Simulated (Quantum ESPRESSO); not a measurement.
## CdF2 (Fm-3m): zone-centre phonons

Aim: the zone-centre modes of CdF2 (Fm-3m).

Calculated with Quantum ESPRESSO 7.5; DFT LDA, scalar-relativistic, plane waves, PseudoDojo norm-conserving pseudopotentials.

## Step 1: The starting structure

It takes space group Fm-3m (No. 225, cubic). The conventional cell has a = 5.388 Å, b = 5.388 Å, c = 5.388 Å, α = 90.00°, β = 90.00°, γ = 90.00°. Cd has 8 F at 2.33 Å nearest. F has 4 Cd at 2.33 Å nearest. Farther neighbours and most contacts between anions are not listed.

## Step 2: A first look

Before anything dear is run, a loose run with smearing shows whether this is a metal and how far the cell is from rest.

probe.in

```
&control
   calculation = 'scf'
   prefix = 'x'
   outdir = './tmp'
   pseudo_dir = './pseudo'
   tprnfor = .true.
   tstress = .true.
   verbosity = 'high'
/
&system
   ibrav = 0
   nat = 3
   ntyp = 2
   ecutwfc = 112.0
   occupations = 'smearing'
   smearing = 'gaussian'
   degauss = 0.01
/
&electrons
   conv_thr = 1.0d-07
   mixing_beta = 0.7
   electron_maxstep = 100
/
ATOMIC_SPECIES
 Cd    112.4140  Cd.upf
 F      18.9984  F.upf
CELL_PARAMETERS angstrom
    -2.694000000    0.000000000    2.694000000
     0.000000000    2.694000000    2.694000000
    -2.694000000    2.694000000    0.000000000
ATOMIC_POSITIONS crystal
 Cd     0.000000000   0.000000000   0.000000000
 F      0.750000000   0.750000000   0.750000000
 F      0.250000000   0.250000000   0.250000000
K_POINTS automatic
 6 6 6 0 0 0
```

Launch:

```sh
OMP_NUM_THREADS=1 mpirun -n 4 pw.x -nk 4 -in probe.in > probe.out
```

The log of the run:

```text
[banners, grids, parts of the stress and lines that vanish by symmetry left out]
Program PWSCF v.7.5
     Message from routine setup:
     using ibrav=0 with symmetry is DISCOURAGED, use correct ibrav instead
[...]
kinetic-energy cutoff     =     112.0000  Ry
     charge density cutoff     =     448.0000  Ry
     scf convergence threshold =      1.0E-07
[...]
Exchange-correlation= SLA  PW   NOGX NOGC
                           (   1   4   0   0   0   0   0)
[...]
48 Sym. Ops., with inversion, found
[...]
(     0          1          0      )
                  (     0          0          1      )
[...]
(  0.0000000  1.0000000  0.0000000 )
                  ( -0.0000000 -0.0000000  1.0000000 )
[...]
(     1          0         -1      )
                  (     0          0         -1      )
[...]
(     0          1         -1      )
                  (     0          1          0      )
[...]
( -1.0000000  0.0000000  0.0000000 )
                  (  0.0000000  1.0000000 -0.0000000 )
[...]
number of k points=    16  Gaussian smearing, width (Ry)=  0.0100
[...]
End of self-consistent calculation
[...]
the Fermi energy is     7.3024 ev
!    total energy              =    -449.01344862 Ry
[...]
convergence has been achieved in   7 iterations
[...]
atom    1 type  1   force =    -0.00000000   -0.00000000    0.00000000
     atom    2 type  2   force =     0.00000000    0.00000000   -0.00000000
     atom    3 type  2   force =     0.00000000    0.00000000    0.00000000
[...]
Total force =     0.000000     Total SCF correction =     0.000000
[...]
total   stress  (Ry/bohr**3)                   (kbar)     P=      -56.78
[...]
XML data file, charge density, pseudopotentials, collected wavefunctions

   JOB DONE.
```

It took 7.5 s on 4 MPI ranks of Intel Xeon Platinum 8488C (Sapphire Rapids), shared host.

Read from the output:

```
volume per atom   : 13.03 Å³
pressure          : -5.678 GPa
gap on the k-mesh : 2.840 eV
```

A gap of 2.8 eV opens on this mesh, so the crystal is taken as an insulator; the start stands at -5.7 GPa.

## Step 3: Relaxation

The relaxation runs at a cutoff a fifth above that of the response, since stress converges more slowly with the basis than frequencies do. Forces and stress are brought to rest with tight thresholds.

relax.in

```
&control
   calculation = 'vc-relax'
   prefix = 'x'
   outdir = './tmp'
   pseudo_dir = './pseudo'
   tprnfor = .true.
   tstress = .true.
   forc_conv_thr = 2.0d-05
   etot_conv_thr = 1.0d-07
   nstep = 40
/
&system
   ibrav = 0
   nat = 3
   ntyp = 2
   ecutwfc = 134
   occupations = 'fixed'
   nbnd = 19
/
&electrons
   conv_thr = 1.0d-11
   mixing_beta = 0.7
   electron_maxstep = 100
/
&ions
/
&cell
   press_conv_thr = 0.2
/
ATOMIC_SPECIES
 Cd    112.4140  Cd.upf
 F      18.9984  F.upf
CELL_PARAMETERS angstrom
    -2.694000000    0.000000000    2.694000000
     0.000000000    2.694000000    2.694000000
    -2.694000000    2.694000000    0.000000000
ATOMIC_POSITIONS crystal
 Cd     0.000000000   0.000000000   0.000000000
 F      0.750000000   0.750000000   0.750000000
 F      0.250000000   0.250000000   0.250000000
K_POINTS automatic
 8 8 8 0 0 0
```

Launch:

```sh
OMP_NUM_THREADS=1 mpirun -n 4 pw.x -nk 4 -in relax.in > relax.out
```

The log of the run:

```text
[banners, grids, parts of the stress and lines that vanish by symmetry left out]
[banner, memory and clock lines left out]
Program PWSCF v.7.5

[...]
kinetic-energy cutoff     =     134.0000  Ry
     charge density cutoff     =     536.0000  Ry
     scf convergence threshold =      1.0E-11
[...]
energy convergence thresh.=      1.0E-07
     force convergence thresh. =      2.0E-05
     press convergence thresh. =      2.0E-01
     Exchange-correlation= SLA  PW   NOGX NOGC
                           (   1   4   0   0   0   0   0)
[...]
48 Sym. Ops., with inversion, found
[...]
number of k points=    29
[...]
End of self-consistent calculation
[...]
highest occupied, lowest unoccupied level (ev):     6.0983    8.9192
!    total energy              =    -449.01350707 Ry
[...]
convergence has been achieved in  12 iterations
[...]
atom    1 type  1   force =     0.00000000    0.00000000   -0.00000000
     atom    2 type  2   force =    -0.00000000   -0.00000000    0.00000000
     atom    3 type  2   force =     0.00000000    0.00000000   -0.00000000
     Total force =     0.000000     Total SCF correction =     0.000000
[...]
total   stress  (Ry/bohr**3)                   (kbar)     P=      -56.76
[...]
number of bfgs steps    =   0
[...]
CELL_PARAMETERS (angstrom)
[...]
ATOMIC_POSITIONS (crystal)
Cd              -0.0000000000       -0.0000000000        0.0000000000
F                0.7500000000        0.7500000000        0.7500000000
F                0.2500000000        0.2500000000        0.2500000000
[...]
New effective cutoffs (rho, wfc):  544.73  136.62
[...]
End of self-consistent calculation
[...]
highest occupied, lowest unoccupied level (ev):     6.5566    9.4820
!    total energy              =    -449.01565518 Ry
[...]
convergence has been achieved in   9 iterations
[...]
atom    1 type  1   force =    -0.00000000    0.00000000   -0.00000000
     atom    2 type  2   force =    -0.00000000   -0.00000000    0.00000000
     atom    3 type  2   force =    -0.00000000   -0.00000000   -0.00000000
     Total force =     0.000000     Total SCF correction =     0.000000
[...]
total   stress  (Ry/bohr**3)                   (kbar)     P=      -25.89
[...]
number of bfgs steps    =   1
[...]
CELL_PARAMETERS (angstrom)
[...]
ATOMIC_POSITIONS (crystal)
Cd              -0.0000000000       -0.0000000000        0.0000000000
[...]
New effective cutoffs (rho, wfc):  553.43  138.80
[...]
End of self-consistent calculation
[...]
highest occupied, lowest unoccupied level (ev):     6.9443    9.9560
!    total energy              =    -449.01613999 Ry
[...]
convergence has been achieved in  10 iterations
[...]
atom    1 type  1   force =    -0.00000000   -0.00000000   -0.00000000
     atom    2 type  2   force =    -0.00000000   -0.00000000    0.00000000
     atom    3 type  2   force =     0.00000000    0.00000000   -0.00000000
     Total force =     0.000000     Total SCF correction =     0.000000
[...]
total   stress  (Ry/bohr**3)                   (kbar)     P=        2.86
[...]
number of bfgs steps    =   2
[...]
CELL_PARAMETERS (angstrom)
[...]
ATOMIC_POSITIONS (crystal)
[...]
New effective cutoffs (rho, wfc):  552.56  138.58
[...]
End of self-consistent calculation
[...]
highest occupied, lowest unoccupied level (ev):     6.9056    9.9088
!    total energy              =    -449.01614543 Ry
[...]
convergence has been achieved in   8 iterations
[...]
atom    1 type  1   force =     0.00000000    0.00000000    0.00000000
     atom    2 type  2   force =     0.00000000    0.00000000   -0.00000000
     atom    3 type  2   force =     0.00000000    0.00000000    0.00000000
     Total force =     0.000000     Total SCF correction =     0.000000
[...]
total   stress  (Ry/bohr**3)                   (kbar)     P=       -0.12
[...]
number of bfgs steps    =   3
[...]
small trust_radius: resetting bfgs history
[...]
CELL_PARAMETERS (angstrom)
[...]
ATOMIC_POSITIONS (crystal)
[...]
New effective cutoffs (rho, wfc):  552.59  138.59
[...]
End of self-consistent calculation
[...]
highest occupied, lowest unoccupied level (ev):     6.9066    9.9100
!    total energy              =    -449.01614544 Ry
[...]
convergence has been achieved in   5 iterations
[...]
atom    1 type  1   force =    -0.00000000   -0.00000000    0.00000000
     atom    2 type  2   force =     0.00000000   -0.00000000    0.00000000
     atom    3 type  2   force =    -0.00000000    0.00000000   -0.00000000
     Total force =     0.000000     Total SCF correction =     0.000000
[...]
total   stress  (Ry/bohr**3)                   (kbar)     P=       -0.04
[...]
bfgs converged in   5 scf cycles and   4 bfgs steps
[...]
End of BFGS Geometry Optimization
     Final enthalpy           =    -449.0161454430 Ry
     File ./tmp/x.bfgs deleted, as requested
[...]
CELL_PARAMETERS (angstrom)
[...]
ATOMIC_POSITIONS (crystal)
[...]
F                0.7500000000        0.7500000000        0.7500000000
F                0.2500000000        0.2500000000        0.2500000000
[...]
Final scf calculation at the relaxed structure.
[...]
kinetic-energy cutoff     =     134.0000  Ry
     charge density cutoff     =     536.0000  Ry
     scf convergence threshold =      1.0E-13
[...]
press convergence thresh. =      2.0E-01
     Exchange-correlation= SLA  PW   NOGX NOGC
                           (   1   4   0   0   0   0   0)
[...]
48 Sym. Ops., with inversion, found
[...]
number of k points=    29
[...]
End of self-consistent calculation
[...]
highest occupied, lowest unoccupied level (ev):     6.9066    9.9100
!    total energy              =    -449.01613078 Ry
[...]
convergence has been achieved in  14 iterations
[...]
atom    1 type  1   force =    -0.00000000    0.00000000   -0.00000000
     atom    2 type  2   force =     0.00000000    0.00000000   -0.00000000
     atom    3 type  2   force =     0.00000000    0.00000000    0.00000000
     Total force =     0.000000     Total SCF correction =     0.000000
[...]
total   stress  (Ry/bohr**3)                   (kbar)     P=       -0.04
[...]
XML data file, charge density, pseudopotentials, collected wavefunctions
```

It took 1.8 min on 4 MPI ranks; 7.2 min of CPU time.

The steps of the relaxation:

```
step  energy less that of the first step (eV)  largest force (eV/Å)  pressure (GPa)  volume (Å³)
   1                                   0.0000                0.0000           -5.68        39.10
   2                                  -0.0292                0.0000           -2.59        37.98
   3                                  -0.0358                0.0000            0.29        37.09
   4                                  -0.0359                0.0000           -0.01        37.18
   5                                  -0.0359                0.0000            0.00        37.18
   6                                  -0.0357                0.0000            0.00        37.18
```

```
conventional cell, symmetrised  before  after  change
                         a (Å)   5.388  5.298  -1.7 %
                         b (Å)   5.388  5.298  -1.7 %
                         c (Å)   5.388  5.298  -1.7 %
              volume (Å³/atom)   13.03  12.39  -4.9 %
```

The relaxed structure:

```
CELL_PARAMETERS angstrom
-2.64898 0.00000 2.64898
0.00000 2.64898 2.64898
-2.64898 2.64898 0.00000
ATOMIC_POSITIONS crystal
Cd 0.00000 0.00000 0.00000
F 0.75000 0.75000 0.75000
F 0.25000 0.25000 0.25000
```

The last row of the table of steps is pw.x's closing run on a basis chosen anew for the final cell, so its energy can jump.

Read from the output:

- volume per atom: 12.39 Å³
- pressure: -0.004 GPa
- gap on the k-mesh: 3.003 eV

The volume changes by -4.9 % from the cell with which this run began.

## Step 4: Ground state

Perturbation theory inherits every error of the wavefunctions, so the threshold is set near the limit of the arithmetic. With a gap, occupations are fixed, which also allows the response to an electric field.

scf.in

```
&control
   calculation = 'scf'
   prefix = 'x'
   outdir = './tmp'
   pseudo_dir = './pseudo'
   tprnfor = .true.
   tstress = .true.
/
&system
   ibrav = 0
   nat = 3
   ntyp = 2
   ecutwfc = 112.0
   occupations = 'fixed'
   nbnd = 19
/
&electrons
   conv_thr = 1.0d-12
   mixing_beta = 0.7
   electron_maxstep = 100
/
ATOMIC_SPECIES
 Cd    112.4140  Cd.upf
 F      18.9984  F.upf
CELL_PARAMETERS angstrom
    -2.648984112    0.000000000    2.648984112
     0.000000000    2.648984112    2.648984112
    -2.648984112    2.648984112    0.000000000
ATOMIC_POSITIONS crystal
 Cd     0.000000000   0.000000000   0.000000000
 F      0.750000000   0.750000000   0.750000000
 F      0.250000000   0.250000000   0.250000000
K_POINTS automatic
 8 8 8 0 0 0
```

Launch:

```sh
OMP_NUM_THREADS=1 mpirun -n 4 pw.x -nk 4 -in scf.in > scf.out
```

The log of the run:

```text
[banners, grids, parts of the stress and lines that vanish by symmetry left out]
[banner, memory and clock lines left out]
Program PWSCF v.7.5

[...]
kinetic-energy cutoff     =     112.0000  Ry
     charge density cutoff     =     448.0000  Ry
     scf convergence threshold =      1.0E-12
[...]
Exchange-correlation= SLA  PW   NOGX NOGC
                           (   1   4   0   0   0   0   0)
[...]
48 Sym. Ops., with inversion, found
[...]
number of k points=    29
[...]
End of self-consistent calculation
[...]
highest occupied, lowest unoccupied level (ev):     6.9066    9.9100
!    total energy              =    -449.01607396 Ry
[...]
convergence has been achieved in  12 iterations
[...]
atom    1 type  1   force =    -0.00000000   -0.00000000    0.00000000
     atom    2 type  2   force =    -0.00000000   -0.00000000    0.00000000
     atom    3 type  2   force =     0.00000000    0.00000000   -0.00000000
     Total force =     0.000000     Total SCF correction =     0.000000
[...]
total   stress  (Ry/bohr**3)                   (kbar)     P=        0.07
[...]
XML data file, charge density, pseudopotentials, collected wavefunctions
```

Run time: 16 s. Hardware: 4 MPI ranks; 62 s of CPU time.

Numbers from this step:

* pressure: 0.007000 GPa

The cell stands at 0.0070 GPa, close enough for phonons.

[end of part 1 of 4]

[Host names and launcher messages were left out of these logs when they were recorded.]

[Logs are printed without paths, hosts, clocks, repeated set-up lines and the standing remarks that a program may print on its own settings, such as how far it seeks lower states.]

[Hosts, paths, dates, database ids (printed as entryN), source tags and the programs' standing remarks are cut or masked in the printed files.]
